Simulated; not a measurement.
# Offsets and T(E) for GaN/AlN, part 3 of 5

Aim: the band alignment of GaN/AlN and what a thin layer of the second crystal passes. The lead is GaN zinc blende(001) and the layer set into it AlN zinc blende(001), on a common net of side 3.111 Å (-3.3 % and +0.0 % against typed lattice constants near PBE's). Layer spacings come from each crystal relaxed along the normal on that net, and the joins take bond lengths estimated from both crystals. The first steps treat the bulk crystals alone. PBEsol has lattice constants of its own, so the true strain differs. A measured valence offset exists (0.60 eV, GaN higher) and is compared at the end.

PBEsol DFT, plane waves, PAW files (the session's first sound run).

So far. Step 5 (Band edges, strain -0.0001, crystal AlN zinc …): The searched edges give 3.13 eV, as on the mesh. Step 6 (T(E) of the stack, stack GaN 16 / AlN 2, barrier …): At the listed wavevectors the lead's channels close after +0.04 eV and open again at +1.86 eV (grid energies). At +2.06 eV, 0.2 eV over the upper of these grid energies, the mean transmission is 0.72, and at -0.16 eV it is 0.53. In the worse lead the potential repeats within 1.3 meV, which the program lets pass.

**7. Transmission through the layer, stack GaN 16 / AlN 4, barrier thickness 4.39 Å**

Level of this step: PBEsol DFT, plane waves, PAW files; ballistic transmission by layer matching, the first crystal as both leads.

System of this step: GaN (16) / AlN (4). The cell holds 20 atoms: 8 Ga, 10 N and 2 Al. Cell: a = 3.111 Å, b = 3.111 Å, c = 22.762 Å, α = 90.0°, β = 90.0°, γ = 90.0°. Regions: 0: GaN, 16 atoms (8 Ga and 8 N); 1: AlN, 4 atoms (2 Al and 2 N). The structure's axis is c.

A thicker layer on the same net, with the same lead.

The input, input.yaml:

```yaml
crystal:
  lattice:
    - [3.111, 0.0, 0.0]
    - [0.0, 3.111, 0.0]
    - [0.0, 0.0, 22.7618439862]
  atoms:
    - { symbol: Ga, position: [0.0, 0.0, 0.0] }
    - { symbol: "N", position: [0.5, 0.0, 0.0505453287] }
    - { symbol: Ga, position: [0.5, 0.5, 0.1010906574] }
    - { symbol: "N", position: [0.0, 0.5, 0.1516359861] }
    - { symbol: Ga, position: [0.0, 0.0, 0.2021813147] }
    - { symbol: "N", position: [0.5, 0.0, 0.2527266434] }
    - { symbol: Ga, position: [0.5, 0.5, 0.3032719721] }
    - { symbol: "N", position: [0.0, 0.5, 0.3538173008] }
    - { symbol: Ga, position: [0.0, 0.0, 0.4043626295] }
    - { symbol: "N", position: [0.5, 0.0, 0.4549079582] }
    - { symbol: Ga, position: [0.5, 0.5, 0.5054532869] }
    - { symbol: "N", position: [0.0, 0.5, 0.5559986155] }
    - { symbol: Ga, position: [0.0, 0.0, 0.6065439442] }
    - { symbol: "N", position: [0.5, 0.0, 0.6570892729] }
    - { symbol: Ga, position: [0.5, 0.5, 0.7076346016] }
    - { symbol: "N", position: [0.0, 0.5, 0.7581799303] }
    - { symbol: Al, position: [0.0, 0.0, 0.806994593] }
    - { symbol: "N", position: [0.5, 0.0, 0.8548075008] }
    - { symbol: Al, position: [0.5, 0.5, 0.9026204085] }
    - { symbol: "N", position: [0.0, 0.5, 0.9504333162] }
kpoints:
  mp_grid: { grid: [8, 8, 1] }
scf:
  occupations: { method: fixed }
  max_iter: 120
hamiltonian:
  xc: pbesol
output:
  eigenvalues: true
  transmission:
    leads: [[7, 9]]
    kpoints: [[0.0, 0.0]]
    e_range: [-1.5, 3.8]
    de: 0.07
  write_potential: true
  write_density: true
  volumetric_format: npy
  elf: true
```

Launch:

```sh
dft run input.yaml --threads 8 --pin off --max-ram 16384MiB --backend cpu --events-out ev --progress --plain --runs-dir out
```

Numbers of over 12 decimals in the logs are rounded to 6 here.

Log:

```text
[...]
Crystal: 20 atoms, lattice volume = 220.296 Å³
Basis set: ecut = 420 eV, 4365 PW (Γ)
Bands: 100, of which v1, the nominal top of the filled ones, is band 80 counted from 1 (79 counted from 0)
Symmetry: 4 space group operations
[...]
k-points: 25 of 64
[...]
SCF iter   1: F=—  HF=-34794.436164 eV  |F-HF|=—  |Δ(HF+E_count)|=         —  Δρ=1.17e-2  dr2=3.19e-1  ethr=1.77e-3  ⟨swp⟩=4.9  Hψ=7952  notcnv=0  defer=430
[...]
SCF iter   8: F=-34794.345138 eV  HF=-34794.345138 eV  |F-HF|=4.56e-9  |Δ(HF+E_count)|=   2.64e-8  Δρ=2.25e-6  dr2=7.03e-9  ethr=6.25e-11  ⟨swp⟩=13.6  Hψ=11173  notcnv=0
SCF 1 converged in 8 iterations: F = -34794.345138 eV  dr2 = 7.03e-9
[...]
transmission: 3 of 29 steps passed
transmission: 19 of 29 steps passed
transmission: 29 of 29 steps passed
SCF converged after 8 iterations
Free energy (F): -34794.345138 eV
[...]
Internal energy: -34794.345138 eV  (E = F + TS)
E sigma→0 (E₀):  -34794.345138 eV
Fermi energy:    9.518762 eV
[...]
--- Band table (eV; the first three rows and the last of 25) ---
  k-point 0: bands = [... 76 lower, 9.2542, 9.2590, 9.5173, 9.5188, 11.5134, 12.4426, 12.5025, 12.7080, ... 16 higher]
  k-point 1: bands = [... 76 lower, 9.1102, 9.1772, 9.2494, 9.4866, 12.3604, 12.8716, 13.0918, 13.1418, ... 16 higher]
  k-point 2: bands = [... 76 lower, 8.7355, 8.9690, 9.1882, 9.3636, 13.5719, 13.6398, 13.8775, 14.2143, ... 16 higher]
  k-point 24: bands = [... 76 lower, 6.6158, 6.6209, 6.6282, 6.6470, 12.2770, 12.4297, 13.1299, 13.2794, ... 16 higher]
--- Transmission ---
  basis      : 89 plane waves across, 29 finite elements along
  points     : 1, as listed
[...]
channels       : 0.000000e0 a spin
[...]
slowest decay  : 0.1469 /Å at (0.0000, 0.0000)
  junction   : crystal 0 to crystal 0, 9.14 to 29.60 Å
    transmission   : 0.000000e0 a spin
[...]
```

Wall time 19 s (8 threads of Arm Neoverse N1, shared host); peak memory 1.3 GiB; 2.3 min of CPU time.

This step gave:

```yaml
free_energy: -34794.3451 eV
fermi_energy: 9.519 eV
gap_on_the_k_mesh: 1.995 eV
potential_step_in_the_lower_lead: 1.4 meV
```

One spin. Transmission, mean over the listed wavevectors against energy, zero at the highest filled level on the SCF mesh:

```tsv
energy (eV)	transmission, mean over the listed wavevectors
-1.5000	1.95
-1.2200	1.44
-1.0100	1.15
-0.7300	0.879
-0.5200	0.711
-0.2400	0.368
-0.0300	0.0281
0.2500	0
0.5300	0
0.7400	0
1.0200	0
1.2300	0
1.5100	0
1.7200	0
2.0000	0.278
2.2800	0.485
2.4900	0.574
2.7700	0.658
2.9800	0.714
3.2600	0.763
3.4700	0.908
3.7500	1.58
```

Electrostatic potential energy in the ca plane at fractional y = 0.000, with atoms of Ga and N and Al within 0.2 Å of it. With pseudopotentials it is smooth inside the atoms' cores, unlike the true potential.

Values in eV, 5 rows by 16 columns, each cell a mean:
```
 14   8 -11  -1  13  13  -2 -10   9  14   9  -3   1  13  12  -6
 12  11   4 -10   3  12   8   1 -13  11  11   5 -10   3  12   7
 11  12  10 -25  -8  12  11   1 -33   9  12  10 -25  -8  11  11
 13  11  -2  -3   9  13   5  -3   0  12  11   0  -3   9  12   3
 14   7 -11  -2  13  13  -4 -11   8  14   8   0   0  13  12  -7
```
Columns run along c (16.0 Å, from fractional 0.30 to 1.00 of the cell; values clipped at the 3rd and 97th percentile), rows up along a (3.1 Å). Atoms in or near the plane, at fractional coordinates: Ga at (0.40, 0.00), N at (0.45, 0.50), Ga at (0.61, 0.00), N at (0.66, 0.50), Al at (0.81, 0.00), N at (0.85, 0.50).

ELF in the ca plane at fractional y = 0.000, with atoms of Ga and N and Al within 0.2 Å of it. It is the smooth field of the valence electrons, not physical close to the nuclei.

Values, 5 rows by 16 columns, each cell a mean:
```
0.16 0.33 0.06 0.13 0.11 0.29 0.21 0.05 0.17 0.11 0.36 0.10 0.10 0.14 0.22 0.29
0.56 0.69 0.26 0.07 0.25 0.69 0.61 0.09 0.12 0.43 0.71 0.40 0.06 0.18 0.63 0.67
0.65 0.49 0.37 0.05 0.30 0.55 0.64 0.14 0.07 0.56 0.45 0.52 0.05 0.18 0.64 0.56
0.44 0.68 0.18 0.09 0.21 0.62 0.52 0.07 0.15 0.33 0.70 0.30 0.07 0.19 0.53 0.62
0.13 0.20 0.03 0.14 0.09 0.19 0.11 0.05 0.16 0.09 0.22 0.05 0.10 0.13 0.15 0.16
```
Columns run along c (16.0 Å, from fractional 0.00 to 0.70 of the cell), rows up along a (3.1 Å). Atoms in or near the plane, at fractional coordinates: Ga at (0.00, 0.00), N at (0.05, 0.50), Ga at (0.20, 0.00), N at (0.25, 0.50), Ga at (0.40, 0.00), N at (0.45, 0.50), Ga at (0.61, 0.00), N at (0.66, 0.50).

Valence density in the ca plane at fractional y = 0.000, with atoms of Ga and N and Al within 0.2 Å of it. It is the smooth field of the valence electrons, not physical close to the nuclei.

Ten steps, logarithmic in the rise over the least value, from '0' (0 e/Å³) to '9' (37 e/Å³), each cell a mean:
```
85210000001487410000000268721000000137852100
32221000000133221100000123222110000012322210
12343100000011244210000001234321000000123431
13454210000001345420000000245431000000124542
12444200000001344310000001234431000000124442
12232100000112232210000011223210000001122321
53210000001355311000000145421100000024532100
96200000001599510000000279831000000138962000
```
Columns run along c (16.0 Å, from fractional 0.00 to 0.70 of the cell), rows up along a (3.1 Å). Atoms in or near the plane, at fractional coordinates: Ga at (0.00, 0.00), N at (0.05, 0.50), Ga at (0.20, 0.00), N at (0.25, 0.50), Ga at (0.40, 0.00), N at (0.45, 0.50), Ga at (0.61, 0.00), N at (0.66, 0.50).

At the listed wavevectors the lead's channels close after +0.04 eV and open again at +1.86 eV (grid energies). At +2.06 eV, 0.2 eV over the upper of these grid energies, the mean transmission is 0.34, and at -0.16 eV it is 0.12. In the worse lead the potential repeats within 1.4 meV, which the program lets pass.

**8. Transmission through the layer, stack GaN 16 / AlN 8, barrier thickness 8.75 Å**

System of this step: GaN (16) / AlN (8). The cell holds 24 atoms: 8 Ga, 12 N and 4 Al. Cell: a = 3.111 Å, b = 3.111 Å, c = 27.115 Å, α = 90.0°, β = 90.0°, γ = 90.0°. Regions: 0: GaN, 16 atoms (8 Ga and 8 N); 1: AlN, 8 atoms (4 Al and 4 N). The structure's axis is c.

A thicker layer on the same net, with the same lead.

The input, input.yaml:

```yaml
crystal:
  lattice:
    - [3.111, 0.0, 0.0]
    - [0.0, 3.111, 0.0]
    - [0.0, 0.0, 27.1150837711]
  atoms:
    - { symbol: Ga, position: [0.0, 0.0, 0.0] }
    - { symbol: "N", position: [0.5, 0.0, 0.0424304382] }
    - { symbol: Ga, position: [0.5, 0.5, 0.0848608764] }
    - { symbol: "N", position: [0.0, 0.5, 0.1272913145] }
    - { symbol: Ga, position: [0.0, 0.0, 0.1697217527] }
    - { symbol: "N", position: [0.5, 0.0, 0.2121521909] }
    - { symbol: Ga, position: [0.5, 0.5, 0.2545826291] }
    - { symbol: "N", position: [0.0, 0.5, 0.2970130673] }
    - { symbol: Ga, position: [0.0, 0.0, 0.3394435055] }
    - { symbol: "N", position: [0.5, 0.0, 0.3818739436] }
    - { symbol: Ga, position: [0.5, 0.5, 0.4243043818] }
    - { symbol: "N", position: [0.0, 0.5, 0.46673482] }
    - { symbol: Ga, position: [0.0, 0.0, 0.5091652582] }
    - { symbol: "N", position: [0.5, 0.0, 0.5515956964] }
    - { symbol: Ga, position: [0.5, 0.5, 0.5940261346] }
    - { symbol: "N", position: [0.0, 0.5, 0.6364565727] }
    - { symbol: Al, position: [0.0, 0.0, 0.6774341979] }
    - { symbol: "N", position: [0.5, 0.0, 0.7175708965] }
    - { symbol: Al, position: [0.5, 0.5, 0.7577075952] }
    - { symbol: "N", position: [0.0, 0.5, 0.7978442938] }
    - { symbol: Al, position: [0.0, 0.0, 0.8379809925] }
    - { symbol: "N", position: [0.5, 0.0, 0.8781176911] }
    - { symbol: Al, position: [0.5, 0.5, 0.9182543898] }
    - { symbol: "N", position: [0.0, 0.5, 0.9583910884] }
kpoints:
  mp_grid: { grid: [8, 8, 1] }
scf:
  occupations: { method: fixed }
  max_iter: 120
hamiltonian:
  xc: pbesol
output:
  eigenvalues: true
  transmission:
    leads: [[7, 9]]
    kpoints: [[0.0, 0.0]]
    e_range: [-1.5, 3.8]
    de: 0.07
  write_potential: true
  write_density: true
  volumetric_format: npy
```

Log:

```text
[...]
Crystal: 24 atoms, lattice volume = 262.428 Å³
Basis set: ecut = 420 eV, 5163 PW (Γ)
Bands: 112, of which v1, the nominal top of the filled ones, is band 88 counted from 1 (87 counted from 0)
Symmetry: 4 space group operations
[...]
k-points: 25 of 64
[...]
k-point 24: bands = [... 84 lower, 6.3717, 6.3782, 6.3785, 6.4014, 11.7721, 11.9078, 12.6960, 12.7043, ... 20 higher]
--- Transmission ---
  basis      : 89 plane waves across, 36 finite elements along
  points     : 1, as listed
[...]
channels       : 0.000000e0 a spin
[...]
slowest decay  : 0.1470 /Å at (0.0000, 0.0000)
  junction   : crystal 0 to crystal 0, 9.14 to 33.95 Å
    transmission   : 0.000000e0 a spin
[...]
[key lines of the parts left out:]
SCF converged after 8 iterations
Free energy (F): -36606.170997 eV
Fermi energy:    9.232041 eV
```

The job ended after 26 s (8 threads; peak memory 1.6 GiB).

At the listed wavevectors the lead's channels close after +0.04 eV and open again at +1.86 eV (grid energies). At +2.06 eV, 0.2 eV over the upper of these grid energies, the mean transmission is 0.050, and at -0.16 eV it is 0.010. In the worse lead the potential repeats within 1.2 meV, which the program lets pass.

**9. Transmission through the layer, stack GaN 16 / AlN 10, barrier thickness 10.92 Å**

System of this step: GaN (16) / AlN (10). The cell holds 26 atoms: 8 Ga, 13 N and 5 Al. Cell: a = 3.111 Å, b = 3.111 Å, c = 29.374 Å, α = 87.0°, β = 87.0°, γ = 90.0°. Regions: 0: GaN, 16 atoms (8 Ga and 8 N); 1: AlN, 10 atoms (5 Al and 5 N). The structure's axis is c.

A thicker layer on the same net, with the same lead.

The input, input.yaml:

```yaml
crystal:
  lattice:
    - [3.111, 0.0, 0.0]
    - [0.0, 3.111, 0.0]
    - [1.5555, 1.5555, 29.2917036636]
  atoms:
    - { symbol: Ga, position: [0.0, 0.0, 0.0] }
    - { symbol: "N", position: [0.4803612501, -0.0196387499, 0.0392774998] }
    - { symbol: Ga, position: [0.4607225002, 0.4607225002, 0.0785549997] }
    - { symbol: "N", position: [-0.0589162498, 0.4410837502, 0.1178324995] }
    - { symbol: Ga, position: [-0.0785549997, -0.0785549997, 0.1571099993] }
    - { symbol: "N", position: [0.4018062504, -0.0981937496, 0.1963874992] }
    - { symbol: Ga, position: [0.3821675005, 0.3821675005, 0.235664999] }
    - { symbol: "N", position: [-0.1374712494, 0.3625287506, 0.2749424988] }
    - { symbol: Ga, position: [-0.1571099993, -0.1571099993, 0.3142199987] }
    - { symbol: "N", position: [0.3232512507, -0.1767487493, 0.3534974985] }
    - { symbol: Ga, position: [0.3036125008, 0.3036125008, 0.3927749983] }
    - { symbol: "N", position: [-0.2160262491, 0.2839737509, 0.4320524982] }
    - { symbol: Ga, position: [-0.235664999, -0.235664999, 0.471329998] }
    - { symbol: "N", position: [0.2446962511, -0.2553037489, 0.5106074978] }
    - { symbol: Ga, position: [0.2250575012, 0.2250575012, 0.5498849977] }
    - { symbol: "N", position: [-0.2945812488, 0.2054187512, 0.5891624975] }
    - { symbol: Al, position: [-0.3135475703, -0.3135475703, 0.6270951405] }
    - { symbol: "N", position: [0.1678753275, -0.3321246725, 0.6642493449] }
    - { symbol: Al, position: [0.1492982253, 0.1492982253, 0.7014035494] }
    - { symbol: "N", position: [-0.3692788769, 0.1307211231, 0.7385577538] }
    - { symbol: Al, position: [-0.3878559791, -0.3878559791, 0.7757119583] }
    - { symbol: "N", position: [0.0935669187, -0.4064330813, 0.8128661627] }
    - { symbol: Al, position: [0.0749898164, 0.0749898164, 0.8500203671] }
    - { symbol: "N", position: [-0.4435872858, 0.0564127142, 0.8871745716] }
    - { symbol: Al, position: [-0.462164388, -0.462164388, 0.924328776] }
    - { symbol: "N", position: [0.0192585098, -0.4807414902, 0.9614829804] }
kpoints:
  mp_grid: { grid: [8, 8, 1] }
scf:
  occupations: { method: fixed }
  max_iter: 120
hamiltonian:
  xc: pbesol
output:
  eigenvalues: true
  transmission:
    leads: [[7, 9]]
    kpoints: [[0.0, 0.0]]
    e_range: [-1.5, 3.8]
    de: 0.07
  write_potential: true
  write_density: true
  volumetric_format: npy
```

Log:

```text
[...]
Crystal: 26 atoms, lattice volume = 283.495 Å³
Basis set: ecut = 420 eV, 5573 PW (Γ)
Bands: 118, of which v1, the nominal top of the filled ones, is band 92 counted from 1 (91 counted from 0)
Symmetry: 1 space group operations
k-points: 34 of 64 (time reversal used)
[...]
k-point 33: bands = [... 88 lower, 6.2535, 6.2671, 6.2889, 6.2947, 11.6361, 11.6746, 12.2385, 12.4155, ... 22 higher]
--- Transmission ---
  basis      : 89 plane waves across, 38 finite elements along
  points     : 1, as listed
[...]
channels       : 0.000000e0 a spin
[...]
slowest decay  : 0.1471 /Å at (0.0000, 0.0000)
  junction   : crystal 0 to crystal 0, 9.14 to 36.13 Å
    transmission   : 0.000000e0 a spin
[...]
[key lines of the parts left out:]
SCF converged after 8 iterations
Free energy (F): -37512.084007 eV
Fermi energy:    9.122434 eV
```

The job ended after 40 s (8 threads; peak memory 2 GiB; 5.1 min of CPU time).

One spin. Table of transmission, mean over the listed wavevectors by energy, zero at the highest filled level on the SCF mesh:

```tsv
energy (eV)	transmission, mean over the listed wavevectors
-1.50	2.06
-1.29	2.08
-1.22	2.38
-1.15	1.35
-0.94	0.226
-0.80	0.137
-0.59	0.0779
-0.38	0.0413
-0.24	0.0180
-0.03	2.7e-5
0.11	0
0.32	0
0.46	0
0.67	0
0.88	0
1.02	0
1.23	0
1.37	0
1.58	0
1.79	0
1.93	0.00672
2.14	0.0229
2.28	0.0347
2.49	0.326
2.63	0.120
2.84	0.186
3.05	0.309
3.19	0.455
3.40	0.658
3.54	1.16
3.75	1.77
```

At the listed wavevectors the lead's channels close after +0.04 eV and open again at +1.86 eV (grid energies). At +2.06 eV, 0.2 eV over the upper of these grid energies, the mean transmission is 0.017, and at -0.16 eV it is 0.0036. In the worse lead the potential repeats within 1.1 meV, which the program lets pass.

**10. Transmission through the layer, stack GaN 16 / AlN 12, barrier thickness 13.1 Å**

System of this step: GaN (16) / AlN (12). The cell holds 28 atoms: 8 Ga, 14 N and 6 Al. Cell: a = 3.111 Å, b = 3.111 Å, c = 31.468 Å, α = 90.0°, β = 90.0°, γ = 90.0°. Regions: 0: GaN, 16 atoms (8 Ga and 8 N); 1: AlN, 12 atoms (6 Al and 6 N). The structure's axis is c.

A thicker layer on the same net, with the same lead.

The input, input.yaml:

```yaml
crystal:
  lattice:
    - [3.111, 0.0, 0.0]
    - [0.0, 3.111, 0.0]
    - [0.0, 0.0, 31.468323556]
  atoms:
    - { symbol: Ga, position: [0.0, 0.0, 0.0] }
    - { symbol: "N", position: [0.5, 0.0, 0.0365607301] }
    - { symbol: Ga, position: [0.5, 0.5, 0.0731214603] }
    - { symbol: "N", position: [0.0, 0.5, 0.1096821904] }
    - { symbol: Ga, position: [0.0, 0.0, 0.1462429206] }
    - { symbol: "N", position: [0.5, 0.0, 0.1828036507] }
    - { symbol: Ga, position: [0.5, 0.5, 0.2193643809] }
    - { symbol: "N", position: [0.0, 0.5, 0.255925111] }
    - { symbol: Ga, position: [0.0, 0.0, 0.2924858412] }
    - { symbol: "N", position: [0.5, 0.0, 0.3290465713] }
    - { symbol: Ga, position: [0.5, 0.5, 0.3656073015] }
    - { symbol: "N", position: [0.0, 0.5, 0.4021680316] }
    - { symbol: Ga, position: [0.0, 0.0, 0.4387287618] }
    - { symbol: "N", position: [0.5, 0.0, 0.4752894919] }
    - { symbol: Ga, position: [0.5, 0.5, 0.5118502221] }
    - { symbol: "N", position: [0.0, 0.5, 0.5484109522] }
    - { symbol: Al, position: [0.0, 0.0, 0.5837198474] }
    - { symbol: "N", position: [0.5, 0.0, 0.6183041475] }
    - { symbol: Al, position: [0.5, 0.5, 0.6528884477] }
    - { symbol: "N", position: [0.0, 0.5, 0.6874727478] }
    - { symbol: Al, position: [0.0, 0.0, 0.7220570479] }
    - { symbol: "N", position: [0.5, 0.0, 0.756641348] }
    - { symbol: Al, position: [0.5, 0.5, 0.7912256482] }
    - { symbol: "N", position: [0.0, 0.5, 0.8258099483] }
    - { symbol: Al, position: [0.0, 0.0, 0.8603942484] }
    - { symbol: "N", position: [0.5, 0.0, 0.8949785485] }
    - { symbol: Al, position: [0.5, 0.5, 0.9295628486] }
    - { symbol: "N", position: [0.0, 0.5, 0.9641471488] }
kpoints:
  mp_grid: { grid: [8, 8, 1] }
scf:
  occupations: { method: fixed }
  max_iter: 120
hamiltonian:
  xc: pbesol
output:
  eigenvalues: true
  dos: { projected: true, e_range: [-5, 7], de: 0.05 }
  transmission:
    leads: [[7, 9]]
    kpoints: [[0.0, 0.0]]
    e_range: [-1.5, 3.8]
    de: 0.07
  write_potential: true
  write_density: true
  volumetric_format: npy
checkpoint:
  write: b12.run
  compress: false
  write_wavefunctions: false
```

Log:

```text
[...]
Crystal: 28 atoms, lattice volume = 304.561 Å³
Basis set: ecut = 420 eV, 6001 PW (Γ)
Bands: 124, of which v1, the nominal top of the filled ones, is band 96 counted from 1 (95 counted from 0)
Symmetry: 4 space group operations
[...]
k-points: 25 of 64
[...]
k-point 24: bands = [... 92 lower, 6.1965, 6.1997, 6.2020, 6.2200, 11.4547, 11.5415, 12.1036, 12.2046, ... 24 higher]
--- Transmission ---
  basis      : 89 plane waves across, 44 finite elements along
  points     : 1, as listed
[...]
channels       : 0.000000e0 a spin
[...]
slowest decay  : 0.1471 /Å at (0.0000, 0.0000)
  junction   : crystal 0 to crystal 0, 9.14 to 38.31 Å
    transmission   : 0.000000e0 a spin
[...]
[key lines of the parts left out:]
SCF converged after 8 iterations
Free energy (F): -38417.996463 eV
Fermi energy:    9.027922 eV
```

Elapsed: 38 s, on 8 threads; peak memory 2 GiB.

One spin. Table of transmission, mean over the listed wavevectors by energy, zero at the highest filled level on the SCF mesh:

energy (eV), transmission, mean over the listed wavevectors and a bar:
```
    -1.50       2.86 ##############################
    -1.29       1.58 #################
    -1.15       2.18 #######################
    -0.94       0.15 ##
    -0.80       0.08 #
    -0.59       0.04 
    -0.38       0.02 
    -0.24       0.01 
    -0.03       0.00 
     0.11       0.00 
     0.32       0.00 
     0.46       0.00 
     0.67       0.00 
     0.88       0.00 
     1.02       0.00 
     1.23       0.00 
     1.37       0.00 
     1.58       0.00 
     1.79       0.00 
     1.93       0.00 
     2.14       0.01 
     2.28       0.02 
     2.49       0.02 
     2.63       0.05 
     2.84       0.10 #
     3.05       0.30 ###
     3.19       0.42 ####
     3.40       0.79 ########
     3.54       1.69 ##################
     3.75       1.83 ###################
```

At the listed wavevectors the lead's channels close after +0.04 eV and open again at +1.86 eV (grid energies). At +2.06 eV, 0.2 eV over the upper of these grid energies, the mean transmission is 0.0070, and at -0.16 eV it is 0.0013. In the worse lead the potential repeats within 1 meV, which the program lets pass.

(Part 3 of 5 ends here.)

[Logs are printed without paths, hosts, clocks, repeated set-up lines and the standing remarks that a program may print on its own settings, such as how far it seeks lower states.]

[Hosts, paths, dates, database ids (printed as entryN), source tags and the programs' standing remarks are cut or masked in the printed files.]
